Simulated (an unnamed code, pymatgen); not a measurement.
# CdRu2: calculated diffraction lines

Space group Fd-3m (no. 227, origin choice 1), a = 7.2466 Å.

| site | atom | x | y | z |
| --- | --- | --- | --- | --- |
| 8b | Cd | 0 | 0 | 1/2 |
| 16c | Ru | 5/8 | 7/8 | 3/8 |

A made-up structure: cell and coordinates come from a PBEsol relaxation of a made-up starting structure.

Q: Which lines appear with Cu Kα (mean) X-rays, λ = 1.54184 Å between 5° and 80°, and how strong are they (lines of intensity 0.1 or more; no thermal factor)?

```tsv
2θ (°)	d (Å)	I	hkl
21.236	4.1838	3.0	111
35.023	2.5621	31.0	220
41.322	2.1849	100.0	311
43.249	2.0919	36.6	222
50.369	1.8117	3.5	400
55.254	1.6625	0.7	331
62.822	1.4792	10.6	422
67.117	1.3946	30.2	511, 333
73.997	1.2810	25.8	440
78.008	1.2249	0.5	531
```

The strongest lines are 311 at 41.32°, 222 at 43.25° and 220 at 35.02°. Calculated with pymatgen: kinematic powder X-ray diffraction, neutral independent atoms without anomalous dispersion, Lorentz-polarisation factor of an unpolarised beam without monochromator.

Intensity goes as |F|² × multiplicity × Lorentz-polarisation factor, with F = Σ f exp(−B s²) × Σ exp 2πi(hx + ky + lz) over the elements, s = sin θ/λ (f in electrons):

| hkl | s (Å⁻¹) | Cd: f·T × phase sum | Ru: f·T × phase sum | abs F | m | LP | I |
| --- | --- | --- | --- | --- | --- | --- | --- |
| 311 | 0.229 | 37.24 × (-4.00-4.00i) | 33.48 × (-5.66-5.66i) | 478.5 | 24 | 13.4 | 100.0 |
| 422 | 0.338 | 31.25 × (8.00) | 28.53 × (0.00) | 250.0 | 24 | 5.2 | 10.6 |
| 440 | 0.390 | 28.89 × (8.00) | 26.37 × (16.00) | 653.1 | 12 | 3.7 | 25.8 |

For 311, |F| is 57 % of what all atoms in phase would give; for 422 it is 35 %.

Q: Which lines appear with Cu Kα (mean) X-rays, λ = 1.54184 Å between 5° and 80°, and how strong are they (lines of intensity 1 or more; no thermal factor)?

```
2θ (°)   d (Å)      I       hkl
21.236  4.1838    3.0       111
35.023  2.5621   31.0       220
41.322  2.1849  100.0       311
43.249  2.0919   36.6       222
50.369  1.8117    3.5       400
62.822  1.4792   10.6       422
67.117  1.3946   30.2  511, 333
73.997  1.2810   25.8       440
```

The strongest lines are 311 at 41.32°, 222 at 43.25° and 220 at 35.02°. Calculated with pymatgen: kinematic powder X-ray diffraction, neutral independent atoms without anomalous dispersion, Lorentz-polarisation factor of an unpolarised beam without monochromator.

Intensity goes as |F|² × multiplicity × Lorentz-polarisation factor, with F = Σ f exp(−B s²) × Σ exp 2πi(hx + ky + lz) over the elements, s = sin θ/λ (f in electrons):

| hkl | s (Å⁻¹) | Cd: f·T × phase sum | Ru: f·T × phase sum | abs F | m | LP | I |
| --- | --- | --- | --- | --- | --- | --- | --- |
| 311 | 0.229 | 37.24 × (-4.00-4.00i) | 33.48 × (-5.66-5.66i) | 478.5 | 24 | 13.4 | 100.0 |
| 220 | 0.195 | 39.24 × (8.00) | 35.24 × (0.00) | 313.9 | 12 | 19.3 | 31.0 |
| 422 | 0.338 | 31.25 × (8.00) | 28.53 × (0.00) | 250.0 | 24 | 5.2 | 10.6 |

For 311, |F| is 57 % of what all atoms in phase would give; for 422 it is 35 %.

Wall times of the underlying runs (CdRu2), all on 4 threads of Arm Neoverse V1, shared host:

| program | run | level | atoms | k-mesh | cutoff | runs | wall time |
| --- | --- | --- | --- | --- | --- | --- | --- |
| pymatgen | X-ray powder pattern | – | – | – | – | 2 | 1.6 to 2.3 s each |
| unnamed code | cell relaxation | PBEsol | 6 | 7×7×7 | 420 eV | 1 | 13 s |

[Logs are printed without paths, hosts, clocks, repeated set-up lines and the standing remarks that a program may print on its own settings, such as how far it seeks lower states.]

[A formula made up here can match a known compound.]
